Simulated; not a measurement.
# Gaps and forces of random alloy of the tetragonal HfO2 with Si on Hf sites line, x = 0.1562 (96 atoms) up the ladder of functionals

What does exact exchange change in random alloy of the tetragonal HfO2 with Si on Hf sites line, x = 0.1562 (96 atoms)?

Main program and level: unnamed code; Kohn-Sham DFT, PBE, PAW (set soft_2), plane waves.

### 1. Starting point

The cell holds 96 atoms: 27 Hf, 5 Si and 64 O. Its edges and angles: a = 10.043 Å, b = 10.043 Å, c = 10.346 Å, α = 90.0°, β = 90.0°, γ = 90.0°. It derives from HfO2 (tetragonal HfO2 with Si on Hf sites) and SiO2, repeated 2×2×2. Tetragonal HfO2 with Si on Hf sites: 96 atoms, 5 of 32 Hf sites given to Si at random, cell and internal coordinates interpolated linearly between the end members (Vegard's rule); not relaxed, displaced by a Gaussian of 0.02 Å. Lattice constants are starting values near those of PBE.

Before any run, some limits are plain. The host structure and its lattice constant were typed by rule, without a check against the phase diagram. Only the Γ point is sampled, in a cell whose shortest periodic width is 10 Å. Spin–orbit coupling is left out, which matters for the levels of the heavy elements.

### 2. Plane-wave single point

The first run fixes the reference, at a cutoff of 420 eV.

Contents of input.yaml:

```yaml
crystal:
  lattice:
    - [10.04317, 0.0, 0.0]
    - [0.0, 10.04317, 0.0]
    - [0.0, 0.0, 10.34578]
  atoms:
    - { symbol: Hf, position: [0.25323, 0.37378, 0.12398] }
    - { symbol: Si, position: [0.24786, 0.12672, 0.37055] }
    - { symbol: O, position: [0.12847, 0.99848, 0.02562] }
    - { symbol: O, position: [0.1245, 0.00291, 0.27102] }
    - { symbol: O, position: [0.37436, 0.99924, 0.47719] }
    - { symbol: O, position: [0.37281, 0.99966, 0.2233] }
    - { symbol: Hf, position: [8.0e-05, 0.12616, 0.12287] }
    - { symbol: Hf, position: [0.00228, 0.3768, 0.37597] }
    - { symbol: O, position: [0.37679, 0.24864, 0.02476] }
    - { symbol: O, position: [0.37314, 0.24947, 0.27603] }
    - { symbol: O, position: [0.12362, 0.24921, 0.47367] }
    - { symbol: O, position: [0.12332, 0.24866, 0.22498] }
    - { symbol: Si, position: [0.24777, 0.37547, 0.62821] }
    - { symbol: Hf, position: [0.25148, 0.12462, 0.87328] }
    - { symbol: O, position: [0.12351, 0.00337, 0.5251] }
    - { symbol: O, position: [0.12373, 0.00038, 0.77906] }
    - { symbol: O, position: [0.37524, 0.00123, 0.97558] }
    - { symbol: O, position: [0.3743, 0.99772, 0.72432] }
    - { symbol: Hf, position: [0.99958, 0.12617, 0.62662] }
    - { symbol: Hf, position: [0.00185, 0.37557, 0.87671] }
    - { symbol: O, position: [0.3735, 0.25249, 0.52599] }
    - { symbol: O, position: [0.37441, 0.25097, 0.77485] }
    - { symbol: O, position: [0.12725, 0.25303, 0.97923] }
    - { symbol: O, position: [0.12222, 0.24712, 0.72402] }
    - { symbol: Hf, position: [0.25032, 0.87674, 0.12561] }
    - { symbol: Hf, position: [0.24597, 0.62439, 0.3766] }
    - { symbol: O, position: [0.12546, 0.50152, 0.02457] }
    - { symbol: O, position: [0.1246, 0.50037, 0.27579] }
    - { symbol: O, position: [0.37539, 0.50024, 0.4737] }
    - { symbol: O, position: [0.37575, 0.50024, 0.22718] }
    - { symbol: Hf, position: [0.00239, 0.62537, 0.12427] }
    - { symbol: Hf, position: [0.99873, 0.87584, 0.37515] }
    - { symbol: O, position: [0.37432, 0.75009, 0.0238] }
    - { symbol: O, position: [0.37639, 0.74911, 0.27737] }
    - { symbol: O, position: [0.1258, 0.75118, 0.47288] }
    - { symbol: O, position: [0.12534, 0.75147, 0.22316] }
    - { symbol: Hf, position: [0.24947, 0.87506, 0.62235] }
    - { symbol: Hf, position: [0.25063, 0.62669, 0.87334] }
    - { symbol: O, position: [0.1257, 0.49739, 0.52493] }
    - { symbol: O, position: [0.12178, 0.50223, 0.77579] }
    - { symbol: O, position: [0.37495, 0.49846, 0.97746] }
    - { symbol: O, position: [0.37892, 0.4963, 0.72739] }
    - { symbol: Hf, position: [0.00324, 0.62567, 0.62268] }
    - { symbol: Si, position: [0.00172, 0.87464, 0.87383] }
    - { symbol: O, position: [0.37255, 0.7511, 0.52653] }
    - { symbol: O, position: [0.37376, 0.75104, 0.77279] }
    - { symbol: O, position: [0.1266, 0.75009, 0.97464] }
    - { symbol: O, position: [0.1248, 0.75173, 0.72645] }
    - { symbol: Hf, position: [0.75105, 0.37527, 0.12515] }
    - { symbol: Hf, position: [0.75123, 0.12546, 0.37632] }
    - { symbol: O, position: [0.62438, 0.99515, 0.02701] }
    - { symbol: O, position: [0.62936, 0.00088, 0.27481] }
    - { symbol: O, position: [0.87473, 0.99976, 0.47503] }
    - { symbol: O, position: [0.87277, 0.99897, 0.22307] }
    - { symbol: Hf, position: [0.5005, 0.12441, 0.12596] }
    - { symbol: Hf, position: [0.49965, 0.37696, 0.37541] }
    - { symbol: O, position: [0.87936, 0.24622, 0.02375] }
    - { symbol: O, position: [0.8768, 0.25503, 0.27452] }
    - { symbol: O, position: [0.62509, 0.24955, 0.47757] }
    - { symbol: O, position: [0.62443, 0.25135, 0.22438] }
    - { symbol: Hf, position: [0.74747, 0.37562, 0.62597] }
    - { symbol: Hf, position: [0.75258, 0.12478, 0.87381] }
    - { symbol: O, position: [0.62612, 0.00048, 0.52554] }
    - { symbol: O, position: [0.62485, 0.00231, 0.77571] }
    - { symbol: O, position: [0.87879, 0.00221, 0.97627] }
    - { symbol: O, position: [0.87176, 0.0012, 0.72581] }
    - { symbol: Hf, position: [0.50161, 0.12708, 0.62423] }
    - { symbol: Hf, position: [0.50164, 0.37388, 0.87878] }
    - { symbol: O, position: [0.87235, 0.24649, 0.52181] }
    - { symbol: O, position: [0.87323, 0.24777, 0.77878] }
    - { symbol: O, position: [0.62435, 0.24733, 0.97715] }
    - { symbol: O, position: [0.62383, 0.24754, 0.72669] }
    - { symbol: Hf, position: [0.75124, 0.87413, 0.12772] }
    - { symbol: Hf, position: [0.75026, 0.62822, 0.37597] }
    - { symbol: O, position: [0.6281, 0.50022, 0.02264] }
    - { symbol: O, position: [0.62988, 0.49891, 0.27462] }
    - { symbol: O, position: [0.87361, 0.49959, 0.47547] }
    - { symbol: O, position: [0.8754, 0.50132, 0.22846] }
    [... 12 atom lines left out ...]
    - { symbol: Si, position: [0.50166, 0.62807, 0.62647] }
    - { symbol: Hf, position: [0.50176, 0.87325, 0.87332] }
    - { symbol: O, position: [0.87213, 0.75245, 0.52451] }
    - { symbol: O, position: [0.87779, 0.74844, 0.77415] }
    - { symbol: O, position: [0.62519, 0.75183, 0.97512] }
    - { symbol: O, position: [0.62542, 0.75003, 0.72534] }
kpoints:
  mp_grid: { grid: [1, 1, 1] }
hamiltonian:
  xc: pbe
scf:
  occupations: { method: fixed }
output:
  forces: true
  stress: true
  populations: true
  dos:
    method: { smearing: { sigma: 0.08 } }
    de: 0.1
    projected: { site_lists: { Hf: [Hf], O: [O], Si: [Si] } }
  eigenvalues: true
  write_density: true
  write_potential: true
  volumetric_format: npy
```

The run is started by

```sh
dft run input.yaml --threads 4 --pin off --max-ram 8192MiB --backend cpu --events-out ev --progress --plain --runs-dir out
```

Numbers of over 12 decimals in the logs are rounded to 6 here.

The log of the run:

```text
Engine: dft, x86_64-unknown-linux-gnu
Pseudopotentials: kind: paw
Pseudopotential: Hf, paw, valence charge 26, recommended cutoff 420 eV (normal), Hf.paw
Pseudopotential: Si, paw, valence charge 4, recommended cutoff 420 eV (normal), Si.paw
Pseudopotential: O, paw, valence charge 6, recommended cutoff 420 eV (normal), O.paw
Functional definition: PBE
  parameter kappa = 0.804
  parameter beta = 0.066725
  exchange = pbe_x(kappa = kappa, mu = beta*pi^2/3)
  correlation = pbe_c(beta = beta)
Crystal: 96 atoms, lattice volume = 1043.530 Å³
Basis set: ecut = 420 eV, 20423 PW (Γ), exchange–correlation on 144×144×144 points (8 copies of the dense FFT grid, shifted against one another)
Bands: 664, of which v1, the nominal top of the filled ones, is band 553 counted from 1 (552 counted from 0)
Symmetry: 1 space group operations
Space group: P1 (ITA 1), of the structure as read, at distance tolerance 1.0e-4 Å
k-points: 1
Non-local potential: Hf, projectors of the file, l = 0: 3, l = 1: 2, l = 2: 2, l = 3: 3
Non-local potential: Si, projectors of the file, l = 0: 2, l = 1: 2, l = 2: 2
Non-local potential: O, projectors of the file, l = 0: 2, l = 1: 2, l = 2: 1
PAW form: soft (Blöchl's): semilocal exchange-correlation on the pseudo side does not see the compensation charge
PAW one-centre angular grid: Hf, 590 points (default); XC on 64 Gauss nodes
PAW one-centre angular grid: Si, 110 points (default); XC on 64 Gauss nodes
PAW one-centre angular grid: O, 110 points (default); XC on 64 Gauss nodes
Initial density: superposition of atomic densities (neutral atoms: chi_scale 0, normalization atom), corrected by the library's trained network
Initial wavefunctions: pseudopotential atomic-orbital guess
Functional: x = pbe(κ = 0.804, μ = 0.219515), c = pbe(β = 0.066725)
SCF iter   1: F=—  HF=-464105.471657 eV  |F-HF|=—  |Δ(HF+E_count)|=         —  Δρ=5.19e-3  dr2=3.71e-1  ethr=1.77e-3  ⟨swp⟩=5.0  Hψ=1854  notcnv=0  defer=107
preconditioner: auto → Resta (q_TF=auto, 2.755 Å⁻¹)  ε∞=5.5  [insulator: Δε(μ)=2.330 eV  Ē_g=17.611 eV  n_scr=372 (ndim 8)  ℏωp=37.3 eV  f_vac=0.051  ε∞_Penn≈5.5]
SCF iter   2: F=—  HF=-464105.424009 eV  |F-HF|=—  |Δ(HF+E_count)|=   4.76e-2  Δρ=2.73e-3  dr2=7.60e-2  ethr=3.36e-5  ⟨swp⟩=2.0  Hψ=1210  notcnv=0  defer=109
SCF iter   3: F=—  HF=-464105.414340 eV  |F-HF|=—  |Δ(HF+E_count)|=   9.67e-3  Δρ=1.19e-3  dr2=2.12e-2  ethr=6.87e-6  ⟨swp⟩=2.0  Hψ=1004  notcnv=0  defer=109
SCF iter   4: F=—  HF=-464105.410900 eV  |F-HF|=—  |Δ(HF+E_count)|=   3.44e-3  Δρ=3.71e-4  dr2=1.52e-3  ethr=1.92e-6  ⟨swp⟩=2.0  Hψ=1004  notcnv=0  defer=109
SCF iter   5: F=—  HF=-464105.410870 eV  |F-HF|=—  |Δ(HF+E_count)|=   2.93e-5  Δρ=2.28e-4  dr2=5.06e-4  ethr=1.37e-7  ⟨swp⟩=2.0  Hψ=1005  notcnv=0  defer=107
SCF iter   6: F=—  HF=-464105.410854 eV  |F-HF|=—  |Δ(HF+E_count)|=   1.60e-5  Δρ=6.37e-5  dr2=3.82e-5  ethr=4.57e-8  ⟨swp⟩=2.0  Hψ=1003  notcnv=0  defer=106
SCF iter   7: F=—  HF=-464105.411486 eV  |F-HF|=—  |Δ(HF+E_count)|=   6.32e-4  Δρ=3.56e-5  dr2=1.24e-5  ethr=3.46e-9  ⟨swp⟩=2.0  Hψ=1109  notcnv=0  defer=106
SCF iter   8: F=—  HF=-464105.411490 eV  |F-HF|=—  |Δ(HF+E_count)|=   3.98e-6  Δρ=1.11e-5  dr2=1.47e-6  ethr=1.13e-9  ⟨swp⟩=2.0  Hψ=1098  notcnv=0  defer=106
SCF iter   9: F=—  HF=-464105.411491 eV  |F-HF|=—  |Δ(HF+E_count)|=   1.15e-6  Δρ=7.47e-6  dr2=5.17e-7  ethr=1.33e-10  ⟨swp⟩=2.0  Hψ=1110  notcnv=0  defer=106
SCF iter  10: F=-464105.411491 eV  HF=-464105.411491 eV  |F-HF|=4.42e-9  |Δ(HF+E_count)|=   8.03e-9  Δρ=2.77e-6  dr2=7.00e-8  ethr=9.04e-12  ⟨swp⟩=19.0  Hψ=6339  notcnv=0
SCF 1 converged in 10 iterations: F = -464105.411491 eV  dr2 = 7.00e-8
  greatest PAW one-centre occupation: 0.999 electrons in one spin orbital (limit 2), on the Hf atom at site 48 (counted from 0), in its partial waves of l = 0
SCF converged after 10 iterations
Free energy (F): -464105.411491 eV
Harris-Foulkes:  -464105.411491 eV  (|F-HF|=4.42e-9)
Internal energy: -464105.411491 eV  (E = F + TS)
E sigma→0 (E₀):  -464105.411491 eV
Fermi energy:    13.959867 eV
--- Per-component energies (eV) ---
  E_band       = 522.174632
  E_kinetic    = 22829.643790
  E_local      = -177149.991358  (includes V_loc(G=0)·N_el)
  E_nonlocal   = -30380.735647
  E_hartree    = 81256.011610
  E_xc         = -13107.708504
  E_vxc        = -13462.651638  (∫ρ·V_xc dr)
  E_paw        = -199715.341459  (= ΣΔE_a)
  E_vpaw       = 36173.737958  (= ΣTr[D̂ρ^β])
  E_aug_tail   = 0.159924  (compensation charges beyond the density's cutoff)
  E_ewald      = -147837.449847
  E_smearing   = -0.000000  (= −TS)
  E_closure    = 0.000000  (closes the sum)
  Σ components = -464105.411491   (vs F -464105.411491, Δ=0.00e0)
--- Forces (eV/Å), atoms counted from 1 ---
  atom   1  Hf    -0.72296234    -0.26051062     0.34492874
  atom   2  Si    -0.44284665     0.37597704    -0.08997024
  atom   3  O     -0.60258941     0.36113763    -0.26960149
  atom   4  O      1.75100239     1.44813188     2.09892644
  atom   5  O     -1.57779382     1.86587673    -1.71176581
  atom   6  O      0.41077723     0.42169562     0.77942423
  atom   7  Hf     0.68139134    -0.68584453     0.44133332
  atom   8  Hf    -0.60460910    -0.49132997    -0.60597606
  atom   9  O     -0.07382650     0.30009072     0.10841426
  atom  10  O     -1.84234115    -1.97560598     1.31883962
  atom  11  O      2.20195786    -1.84772804    -0.90830676
  atom  12  O      0.85959620     0.42408849     0.26980171
  atom  13  Si     0.78124596    -0.43046885    -0.64139370
  atom  14  Hf     0.26070370    -0.02914758     0.96627381
[...]
atom  95  O     -0.16071856    -0.37217579    -0.19422686
  atom  96  O     -0.01887220     0.19757369    -2.52343192
  max |Σ_I F_I| component: 5.29e-5 eV/Å
--- Stress (GPa, compression-positive) ---
        2.019089       0.152343       0.243324
        0.152343       1.900583       0.265853
        0.243324       0.265853       3.198534
  P = ⅓ Tr σ = 2.3727 GPa (23.727 kbar)
--- Band table (eV) ---
  k-point 0: bands = ["-46.4735", "-46.4524", "-46.4464", "-46.4293", [... 648 levels ...], "22.2566", "22.2918", "22.3644", "22.4202", "22.4973", "22.5455", "22.5899", "22.6649", "22.6900", "22.7078", "22.7633", "22.7912"]
--- Löwdin populations: 96 sites ---
  site symbol       q [e]
     0     Hf     24.5619
     1     Si      2.6138
     2      O      6.6632
[...]
95      O      6.6452
  spilling = 0.002930 (of n_electrons = 1106.000000)
```

Run time: 43 s. Hardware: 4 threads of AMD EPYC 7B13 (Zen 3), shared host; peak memory 2 GiB; 2.5 min of CPU time.

The run gave:

| Item | Value |
| --- | --- |
| free energy | -464105.4115 eV |
| free energy per atom | -4834.4314 eV/atom |
| SCF cycles | 10 |
| pressure | 2.373 GPa |
| r.m.s. force component | 0.872 eV/Å |
| longest force | 3.709 eV/Å |
| Fermi energy | 13.96 eV |
| gap (highest filled to lowest empty level) | 2.207 eV |
| spilling of the projection | 0.00293 |

The r.m.s. force component of 0.87 eV/Å and the pressure of 2.4 GPa set the scale for the differences below.

(Continued in part 2 of 3.)

[Logs are printed without paths, hosts, clocks, repeated set-up lines and the standing remarks that a program may print on its own settings, such as how far it seeks lower states.]

[Hosts, paths, dates, database ids (printed as entryN), source tags and the programs' standing remarks are cut or masked in the printed files.]
